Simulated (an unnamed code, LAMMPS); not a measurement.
# Aqueous N(CH3)4+ and OH-, 1.5 mol of salt per kg of water at 300 K (127 atoms): cheaper and dearer calculations compared, part 3 of 3

One fixed geometry of aqueous N(CH3)4+ and OH-, 1.5 mol of salt per kg of water at 300 K (127 atoms) is solved on a ladder of settings. A setting counts as converged where the r.m.s. difference of forces stays under 1 % of the r.m.s. force.

unnamed code; Kohn-Sham DFT, PBE+D3(BJ), PAW (set soft_2), plane waves.

The cell: 4 C, 1 N, 85 H and 37 O. The network of contacts between molecules at the start is that of the classical potential that made the cell. The density was typed from a rule of thumb and may lie off the real one at this temperature. Sampling is at Γ alone, for a cell whose shortest periodic width is 11 Å.

So far. Step 8 (JTH PAW set (1380 eV)): Forces differ from the reference by 27 meV/Å r.m.s., 5.0 % of their size; the pressure by +0.12 GPa and the gap by -0.0079 eV. It took 1.8 min and 11 cycles; the reference's time can't be set against it, since the two runs asked for unlike analyses. Step 9 (Support functions medium): Forces differ from the reference by 12 meV/Å r.m.s., 2.2 % of their size, over a tolerance of 1 %; the energy by -5.6 meV/atom and the pressure by -0.075 GPa.

### Step 10. Functional PBEsol+D3(BJ)

PBEsol restores the gradient expansion of exchange for slowly varying densities and usually gives shorter bonds in solids than PBE. Besides, the parameters of the dispersion term change with the functional.

This step: Kohn-Sham DFT, PBEsol+D3(BJ), PAW (set soft_2), plane waves (unnamed code).

input.yaml reads:

```yaml
crystal:
  lattice:
    - [10.69876, 0.0, 0.0]
    - [0.0, 10.69876, 0.0]
    - [0.0, 0.0, 10.69876]
  atoms:
    [... the 127 atom lines of step 3 ...]
kpoints:
  mp_grid: { grid: [1, 1, 1] }
hamiltonian:
  xc: pbesol
  dispersion: d3bj
scf:
  occupations: { method: fixed }
output:
  forces: true
  stress: true
  populations: true
  dos:
    method: { smearing: { sigma: 0.08 } }
    de: 0.1
    projected: { site_lists: { C: [C], H: [H], "N": ["N"], O: [O] } }
  eigenvalues: true
```

Started as:

```
$ dft run input.yaml --threads 4 --pin off --max-ram 8192MiB --backend cpu --events-out ev --progress --plain --runs-dir out
```

Numbers of over 12 decimals in the logs are rounded to 6 here.

Output:

```text
[...]
Crystal: 127 atoms, lattice volume = 1224.617 Å³
Basis set: ecut = 420 eV, 23847 PW (Γ), exchange–correlation on 144×144×144 points (8 copies of the dense FFT grid, shifted against one another)
Bands: 291, of which v1, the nominal top of the filled ones, is band 164 counted from 1 (163 counted from 0)
Symmetry: 1 space group operations
[...]
k-points: 1
[...]
SCF iter   1: F=—  HF=-23467.387881 eV  |F-HF|=—  |Δ(HF+E_count)|=         —  Δρ=5.94e-3  dr2=3.41e-1  ethr=1.77e-3  ⟨swp⟩=5.0  Hψ=1001  notcnv=0  defer=125
[...]
SCF iter   9: F=—  HF=-23467.283979 eV  |F-HF|=—  |Δ(HF+E_count)|=   7.07e-7  Δρ=3.04e-6  dr2=1.02e-7  ethr=3.05e-11  ⟨swp⟩=16.0  Hψ=2074  notcnv=0
SCF iter  10: F=-23467.283979 eV  HF=-23467.283979 eV  |F-HF|=5.50e-9  |Δ(HF+E_count)|=   3.45e-8  Δρ=1.08e-6  dr2=1.41e-8  ethr=3.05e-11  ⟨swp⟩=4.0  Hψ=704  notcnv=0
SCF 1 converged in 10 iterations: F = -23467.283979 eV  dr2 = 1.41e-8
[...]
SCF converged after 10 iterations
Free energy (F): -23467.283979 eV
[...]
Internal energy: -23467.283979 eV  (E = F + TS)
E sigma→0 (E₀):  -23467.283979 eV
Fermi energy:    -1.730863 eV
[...]
Σ components = -23467.283979   (vs F -23467.283979, Δ=0.00e0)
--- Forces (eV/Å), atoms counted from 1 ---
  atom   1  C      1.79921987    -1.55588356    -0.89764595
  atom   2  N     -1.27665467    -0.92367806     1.33350195
  atom   3  C     -0.78410520     0.78378551     2.57327809
  atom   4  C      0.72160218    -1.33766720    -0.74394626
[...]
atom 127  H     -0.70108441    -0.69154372     0.28755423
  max |Σ_I F_I| component: 3.09e-5 eV/Å
--- Stress (GPa, compression-positive) ---
       -2.747614       0.424849       0.061926
        0.424849      -2.662583      -0.149040
        0.061926      -0.149040      -2.512134
  P = ⅓ Tr σ = -2.6408 GPa (-26.408 kbar)
--- Band table (eV) ---
[...]
--- Löwdin populations: 127 sites ---
  site symbol       q [e]
     0      C      4.3350
     1      N      4.8448
     2      C      4.3514
[...]
126      H      0.6516
  spilling = 0.011178 (of n_electrons = 328.000000)
```

Run time: 11 s. Hardware: 4 threads of Arm Neoverse V2, shared host; peak memory 1.3 GiB.

Forces differ from the reference by 115 meV/Å r.m.s., 21 % of their size; the pressure by -0.33 GPa and the gap by -0.055 eV.

### Step 11. Accuracy high

The program's preset is set to high. The cutoff stays at 420 eV, so this doesn't test the plane-wave basis.

This step: Kohn-Sham DFT, PBE+D3(BJ), PAW (set soft_2), plane waves (unnamed code).

input.yaml, the sections that differ from step 10:

```yaml
hamiltonian:
  xc: pbe
  dispersion: d3bj
output:
  forces: true
  stress: true
  populations: intrinsic
  dos:
    method: { smearing: { sigma: 0.15 } }
    de: 0.1
    projected: { site_lists: { C: [C], H: [H], "N": ["N"], O: [O] } }
  eigenvalues: true
accuracy: high
# crystal, kpoints, scf: as in step 10
```

Output:

```text
[...]
Crystal: 127 atoms, lattice volume = 1224.617 Å³
Basis set: ecut = 420 eV, 23847 PW (Γ), exchange–correlation on 162×162×162 points (8 copies of the dense FFT grid, shifted against one another)
Bands: 291, of which v1, the nominal top of the filled ones, is band 164 counted from 1 (163 counted from 0)
Symmetry: 1 space group operations
[...]
k-points: 1
[...]
SCF iter   1: F=—  HF=-23752.476963 eV  |F-HF|=—  |Δ(HF+E_count)|=         —  Δρ=3.34e-3  dr2=1.56e-1  ethr=1.77e-3  ⟨swp⟩=5.0  Hψ=996  notcnv=0  defer=125
[...]
SCF iter  10: F=—  HF=-23752.400018 eV  |F-HF|=—  |Δ(HF+E_count)|=   1.57e-8  Δρ=7.73e-7  dr2=5.84e-9  ethr=8.30e-12  ⟨swp⟩=2.0  Hψ=324  notcnv=0
SCF iter  11: F=-23752.400018 eV  HF=-23752.400018 eV  |F-HF|=1.38e-10  |Δ(HF+E_count)|=   1.01e-9  Δρ=2.89e-7  dr2=8.12e-10  ethr=1.00e-12  ⟨swp⟩=4.0  Hψ=745  notcnv=0
SCF 1 converged in 11 iterations: F = -23752.400018 eV  dr2 = 8.12e-10
[...]
SCF converged after 11 iterations
Free energy (F): -23752.400018 eV
[...]
Internal energy: -23752.400018 eV  (E = F + TS)
E sigma→0 (E₀):  -23752.400018 eV
Fermi energy:    -1.729469 eV
[...]
Σ components = -23752.400018   (vs F -23752.400018, Δ=0.00e0)
--- Forces (eV/Å), atoms counted from 1 ---
  atom   1  C      1.72255551    -1.36779228    -0.59001327
  atom   2  N     -1.28420260    -0.93191544     1.32361487
  atom   3  C     -0.46006280     0.52227695     2.65602401
  atom   4  C      0.34870587    -1.63836365    -0.79897305
[...]
atom 127  H     -0.60729767    -0.59829327     0.23213701
  max |Σ_I F_I| component: 1.03e-5 eV/Å
--- Stress (GPa, compression-positive) ---
       -2.433074       0.435376       0.119211
        0.435376      -2.386399      -0.162095
        0.119211      -0.162095      -2.102009
  P = ⅓ Tr σ = -2.3072 GPa (-23.072 kbar)
--- Band table (eV) ---
[...]
--- intrinsic populations: 127 sites ---
  site symbol       q [e]
     0      C      4.3883
     1      N      4.8895
     2      C      4.3989
[...]
126      H      0.6637
  spilling = 0.000000 (of n_electrons = 328.000000)
```

It took 12 s on 4 threads; peak memory 1.4 GiB.

Forces differ from the reference by 0.009 meV/Å r.m.s., 0.0016 % of their size, well within a tolerance of 1 %.

### Step 12. All settings compared

Differences are against the plane-wave reference (Kohn-Sham DFT, PBE+D3(BJ), PAW (set soft_2), plane waves), whose r.m.s. force component is 0.541 eV/Å. Energies are set beside the reference only for runs with its functional, potentials and electron count. The program adds a Pulay correction for the finite basis to its stress, so pressure follows the cutoff otherwise than in a code without one. Times are for 4 threads of Arm Neoverse V2, shared host. The reference's time includes ELF and grids, which some other runs skip.

```tsv
run	Δ force, r.m.s. (meV/Å)	share of r.m.s. force (%)	Δ energy (meV/atom)	Δ pressure (GPa)	Δ gap (eV)	cycles	time	host memory (GiB)
reference	-	-	-	-	-	9	12 s	1.3
support functions low	12.1	2.24	-5.64	-0.0757	-5.0e-4	11	70 s	2.2
cutoff 500 eV	5.82	1.07	-3.79	-0.0352	9.0e-4	9	12 s	1.7
cutoff 250 eV	145	26.8	603	-0.953	-0.139	10	6 s	0.80
functional PBE0+D3(BJ)	336	62.1	-	-2.30	2.64	15	2.2 min	2.9
JTH PAW set (1380 eV)	26.8	4.95	-	0.118	-0.0079	11	1.8 min	7.0
support functions medium	11.8	2.19	-5.65	-0.0753	0	13	78 s	2.3
functional PBEsol+D3(BJ)	115	21.3	-	-0.334	-0.0553	10	11 s	1.3
accuracy high	0.009	0.0016	0	0	0	11	12 s	1.4
```

### Step 13. What the reference run shows

With the settings judged, the reference run is read for its physics.

Neighbours are counted within 1.21 Å (H-O), 1.34 Å (H-C), 1.79 Å (C-N).

Length of the force by element and coordination:

```tsv
element	coordination	atoms	mean length of the force (eV/Å)	spread	least	most
C	all	4	2.11	0.444	1.57	2.75
H	all	85	0.867	0.290	0.310	1.73
N	all	1	2.07	0	2.07	2.07
O	all	37	0.652	0.23	0.278	1.30
O	1	1	0.873	0	0.873	0.873
O	2	36	0.646	0.230	0.278	1.30
```

Löwdin charges by element and coordination (they lack the spilled electrons, 0.029 e an atom on average):

```tsv
element	coordination	atoms	mean charge (e)	spread	least	most
C	all	4	-0.340	0.0191	-0.368	-0.316
H	all	85	0.363	0.06	0.181	0.422
N	all	1	0.148	0	0.148	0.148
O	all	37	-0.699	0.0385	-0.860	-0.630
O	1	1	-0.860	0	-0.860	-0.860
O	2	36	-0.695	0.028	-0.765	-0.630
```

States in the cell by windows of 1 eV, zero at the Fermi level; the larger projections on atomic orbitals stand beside the total:

```tsv
from (eV)	to (eV)	total	O p	H s	C p
-10	-9	2.0	0.0	0.8	0.4
-9	-8	7.4	5.0	2.2	0.0
-8	-7	39.0	24.1	11.1	1.9
-7	-6	31.6	20.6	9.0	0.9
-6	-5	3.1	0.1	1.0	1.8
-5	-4	26.2	16.4	4.1	2.8
-4	-3	36.5	23.8	4.8	4.3
-3	-2	26.1	23.0	1.0	0.2
-2	-1	51.8	50.5	0.3	0.1
-1	0	21.8	21.4	0.2	0.0
0	1	0.5	0.5	0.0	0.0
1	3	0.0	0.0	0.0	0.0
3	4	2.0	0.1	1.3	0.0
4	5	0.2	0.0	0.1	0.0
```

With fixed occupations the program's Fermi level is the highest filled level; weight inside the gap is the broadening of levels at its edges.

Between -20 and -10 eV lie 82 more states.

The levels nearest the highest filled one (over half full), pooled over k-points and spins:

```tsv
level less the highest filled one (eV)	occupation
-0.605	2
-0.517	2
-0.490	2
-0.300	2
-0.285	2
0	2
3.87	0
5.14	0
5.39	0
5.48	0
5.70	0
5.74	0
```

Valence density in the ac plane at fractional y = 0.001, with atoms of N and H and O within 0.2 Å of it. It is the smooth field of the valence electrons, not physical close to the nuclei.

Values in e/Å³, 13 rows by 16 columns, each cell a mean:
```
0.2 0.0 0.0 0.0 0.0 0.0 0.0 0.0 0.0 0.5 0.9 0.8 2.1 2.2 0.6 0.3
0.0 0.1 0.1 0.0 0.0 0.0 0.0 0.0 0.0 0.1 0.2 0.2 0.3 0.3 0.2 0.1
0.1 1.2 1.3 0.2 0.0 0.0 0.0 0.0 0.0 0.0 0.0 0.0 0.0 0.2 0.2 0.0
0.2 2.2 2.3 0.3 0.0 0.0 0.0 0.0 0.0 0.0 0.1 0.0 0.0 0.0 0.0 0.0
0.0 0.2 0.4 0.2 0.1 0.0 0.0 0.0 0.0 0.1 0.2 0.1 0.0 0.0 0.0 0.0
0.0 0.0 0.4 3.1 2.3 0.3 0.0 0.0 0.0 0.0 0.1 0.1 0.0 0.0 0.0 0.0
0.1 0.1 0.4 3.3 2.4 0.3 0.0 0.0 0.0 0.1 0.8 1.2 0.2 0.0 0.0 0.0
1.2 1.9 0.6 0.2 0.1 0.0 0.0 0.0 0.0 0.2 2.8 4.5 0.6 0.0 0.0 0.1
3.3 3.5 0.4 0.0 0.0 0.0 0.0 0.0 0.0 0.1 0.5 0.7 0.2 0.0 0.0 0.3
0.3 0.4 0.3 0.4 0.2 0.1 0.1 0.2 0.2 0.1 0.0 0.1 0.1 0.0 0.0 0.0
0.0 0.0 0.3 1.7 1.3 0.2 0.5 1.0 0.9 0.2 0.0 0.3 0.5 0.1 0.0 0.0
0.1 0.0 0.1 0.4 0.4 0.1 0.1 0.2 0.3 0.1 0.0 0.2 0.4 0.2 0.1 0.2
0.8 0.1 0.0 0.0 0.0 0.0 0.0 0.0 0.0 0.1 0.2 0.3 1.4 1.6 0.7 1.0
```
Columns run along a (10.7 Å), rows up along c (10.7 Å). Atoms in or near the plane, at fractional coordinates: N at (0.81, 0.98), H at (0.00, 0.03), H at (0.41, 0.19), O at (0.06, 0.35), H at (0.11, 0.42), O at (0.69, 0.42), O at (0.23, 0.53).

Electrostatic potential energy in the ac plane at fractional y = 0.001, with atoms of N and H and O within 0.2 Å of it. With pseudopotentials it is smooth inside the atoms' cores, unlike the true potential.

Values in eV, 13 rows by 16 columns, each cell a mean:
```
  2   4   4   4   4   4   4   5   3 -12 -11  -8 -26 -28  -6  -1
  4   5   4   3   4   4   4   4   4   2   1   0  -1  -2   1   3
  5  -7  -8   4   4   4   4   4   5   5   5   4   3   1   0   3
  5 -18 -21   3   4   4   4   4   5   5   5   5   4   4   3   5
  5   3  -2   1   3   3   4   4   5   5   4   4   4   4   4   5
  4   4   2 -22 -19  -2   2   4   4   4   1   1   4   4   4   5
  4   0  -1 -23 -19   0   3   4   4   4  -3  -8   3   4   4   4
 -8 -27 -13   3   4   4   4   4   5   4 -23 -34  -3   4   5   4
-25 -28   0   3   4   4   4   5   5   5  -1  -6   1   4   5   4
  4   2  -3  -2   3   4   1   3   5   5   4   2   2   3   5   5
  5   4   2 -16  -9   3 -17 -10  -1   5   4  -4 -11   2   4   4
  1   4   4   2   3   5   3   3   5   5   4   1  -2   0   2   2
-20   2   4   4   5   5   5   5   5   4   2  -2 -17 -20  -7 -13
```
Columns run along a (10.7 Å; values clipped at the 3rd and 97th percentile), rows up along c (10.7 Å). Atoms in or near the plane, at fractional coordinates: N at (0.81, 0.98), H at (0.00, 0.03), H at (0.41, 0.19), O at (0.06, 0.35), H at (0.11, 0.42), O at (0.69, 0.42), O at (0.23, 0.53).

Mean Löwdin charges: C -0.34, H +0.36, N +0.15, O -0.70 e (they miss 1.1 % of the electrons, so they add up to more than the cell's charge). The largest share in the top eV of filled states is O p (99 % of the projected weight), and in the lowest eV of empty states H s (69 % of the projected weight).

### Step 14. Structure statistics

These statistics describe the geometry on which the runs were made.

Density 1.00 g/cm³, 9.643 Å³ an atom.

Pair distribution functions g(r), in bins of 0.2 Å:

```tsv
r (Å)	total	H-H	H-O	H-C	H-N	O-O	O-C
0.90	2.29	0.00	5.85	0.00	0.00	0.00	0.00
1.10	2.73	0.00	5.45	14.25	0.00	0.00	0.00
1.30	0.00	0.00	0.00	0.00	0.00	0.00	0.00
1.50	0.13	0.00	0.06	0.00	0.00	0.00	0.00
1.70	1.36	2.20	0.97	0.00	0.00	0.00	0.00
1.90	0.87	0.61	1.52	0.00	0.00	0.00	0.00
2.10	0.66	0.89	0.29	0.00	13.96	0.00	0.00
2.30	0.42	0.81	0.12	0.00	1.16	0.00	0.00
2.50	0.87	1.43	0.24	0.92	0.00	0.43	0.00
2.70	1.05	1.14	0.49	3.14	0.00	2.50	0.00
2.90	0.95	0.73	1.01	0.70	0.00	2.32	0.00
3.10	0.88	0.68	1.22	0.44	0.00	0.89	0.00
3.30	1.20	0.87	1.71	1.05	0.00	0.87	1.24
3.50	1.11	0.94	1.34	1.78	0.00	0.81	1.34
3.70	1.17	1.32	1.07	0.62	0.00	1.21	1.69
3.90	0.95	1.06	0.82	0.84	0.00	1.21	0.85
4.10	1.12	1.18	1.13	1.10	0.66	0.76	0.79
4.30	0.98	1.06	0.94	0.55	2.20	0.97	0.53
4.50	0.92	0.91	0.89	1.21	1.97	0.84	0.82
4.70	0.95	0.94	0.88	0.58	1.27	1.44	0.90
4.90	1.01	1.05	1.02	0.53	1.19	1.07	0.69
5.10	0.99	0.92	0.94	1.27	1.10	1.16	2.03
```

Bonds by pair of elements; cutoffs follow the first minimum of g(r), held within bounds set by covalent radii, and pairs that aren't listed don't count as bonded:

```tsv
pair A-B	cutoff (Å)	bonds	mean length (Å)	spread (Å)	shortest (Å)	B about A	A about B
H-O	1.21	73	0.999	0.005	0.954	0.859	1.97
H-C	1.34	12	1.10	0.024	1.07	0.141	3
C-N	1.79	4	1.51	0.039	1.46	1	4
```

How many atoms have how many bonded neighbours:

```tsv
element	mean	1	2	4
C	4	0	0	4
H	1	85	0	0
N	4	0	0	1
O	1.97	1	36	0
```

Bond angles, per cent of each kind in bins of 5°:

```tsv
angle (°)	H-O-H	H-C-N	H-C-H
100–105	0.0	16.7	16.7
105–110	100.0	41.7	33.3
110–115	0.0	33.3	33.3
115–120	0.0	8.3	16.7
```

Bond angles (no mean is given where the spread exceeds 20°):

```tsv
angle	count	mean (°)	spread (°)
H-O-H	36	110	0
H-C-N	12	109	4.2
H-C-H	12	110	4.1
C-N-C	6	109	2
```

Hydrogen bonds between water molecules (O–O under 3.5 Å, H–O···O angle under 30°):

```tsv
hydrogen bonds to other water	molecules
0	0
1	0
2	3
3	17
4	15
5	1
```

With the cutoffs above, all C atoms have 4, all H atoms have 1, all N atoms have 4 and 97 % of O atoms have 2 bonded neighbours. The 36 water molecules hold 3.39 hydrogen bonds each to other water on average, with a mean O–O distance of 2.83 Å.

Local excerpt of 13 atoms (numbers count through the whole input) about C3, which bears the longest force; x, y, z are measured from there.

```tsv
atom	x	y	z	distance (Å)	bonds	Löwdin charge (e)	Fx	Fy	Fz (eV/Å)
C3	0.00	0.00	0.00	0.00	4	-0.33	-0.46	0.52	2.66
H10	0.27	-0.63	-0.82	1.07	1	0.22	-0.09	0.09	-1.01
H11	0.83	0.69	0.32	1.13	1	0.21	-0.63	-0.82	-0.38
H9	-0.29	-0.72	0.84	1.15	1	0.21	0.52	1.10	-0.80
N2	-1.23	0.88	-0.24	1.53	4	0.15	-1.28	-0.93	1.32
C4	-2.41	-0.01	-0.52	2.46	4	-0.37	0.35	-1.64	-0.80
C5	-1.04	1.82	-1.33	2.48	4	-0.35	1.40	0.66	-0.28
H16	-0.46	1.29	-2.09	2.50	1	0.23	0.24	0.34	-0.27
C1	-1.58	1.71	1.03	2.55	4	-0.32	1.72	-1.37	-0.59
H7	-0.62	2.22	1.25	2.62	1	0.21	-0.70	0.18	0.18
H13	-2.22	-0.64	-1.42	2.71	1	0.21	-0.03	0.77	0.46
H14	-2.61	-0.70	0.30	2.72	1	0.23	0.39	-0.06	0.51
H8	-1.82	1.00	1.85	2.78	1	0.21	-0.17	0.48	-0.47
```

The column of bonds counts only the pairs H-O within 1.21 Å, H-C within 1.34 Å, C-N within 1.79 Å; other neighbours, such as metal atoms beside each other in a compound, aren't counted, and periodic images can show an atom twice.

### Step 15. Results

```
free energy per atom                             : -187.0268 eV/atom
pressure                                         : -2.307 GPa
r.m.s. force component                           : 0.5413 eV/Å
gap (highest filled to lowest empty level) : 3.873 eV
wall time of the 9 DFT runs                      : 7.4 min
```

In words: Tightening the reference moves its forces by 1.1 % with a cutoff of 500 eV and 0.0016 % with the preset high at the same cutoff, so it isn't converged in the basis. No finished run tests a denser k-mesh on its own, so convergence there is open. Of the other numerical variants, support functions medium (2.2 %), support functions low (2.2 %) and cutoff 250 eV (27 %) lie over 1 %. Among the changes of functional, dispersion, potentials or spin set against this reference, functional PBE0+D3(BJ) moves the forces most, by 336 meV/Å r.m.s. (62 %). At 127 atoms the fastest of the runs at a preset level, support functions low, takes roughly 6.0 times the time of plane waves (whose run also made extra analyses, so the like-for-like ratio is larger), in 11 SCF cycles against 9. Differences between support functions and plane waves include what basis error the plane-wave run still has. The gap changes by +2.64 eV with PBE0 (besides, the parameters of the dispersion term change with the functional).

The highest filled and lowest empty levels differ by 3.87 eV (at Γ alone); a semilocal functional tends to put such gaps too low. In a disordered cell it changes from sample to sample and from frame to frame. With the cutoffs above, all C atoms have 4, all H atoms have 1, all N atoms have 4 and 97 % of O atoms have 2 bonded neighbours. The 36 water molecules hold 3.39 hydrogen bonds each to other water on average, with a mean O–O distance of 2.83 Å.

**Limits.** The force components of 0.54 eV/Å r.m.s. reflect the temperature of the frame as well as the gap between the generating potential and DFT, above all in bond lengths inside molecules. The pressure of -2.3 GPa is that of one thermal frame, in which the classical model's bond lengths enter as well as the volume, without the kinetic term and with the strain of bonds inside molecules.

[Logs are printed without paths, hosts, clocks, repeated set-up lines and the standing remarks that a program may print on its own settings, such as how far it seeks lower states.]

[Hosts, paths, dates, database ids (printed as entryN), source tags and the programs' standing remarks are cut or masked in the printed files.]
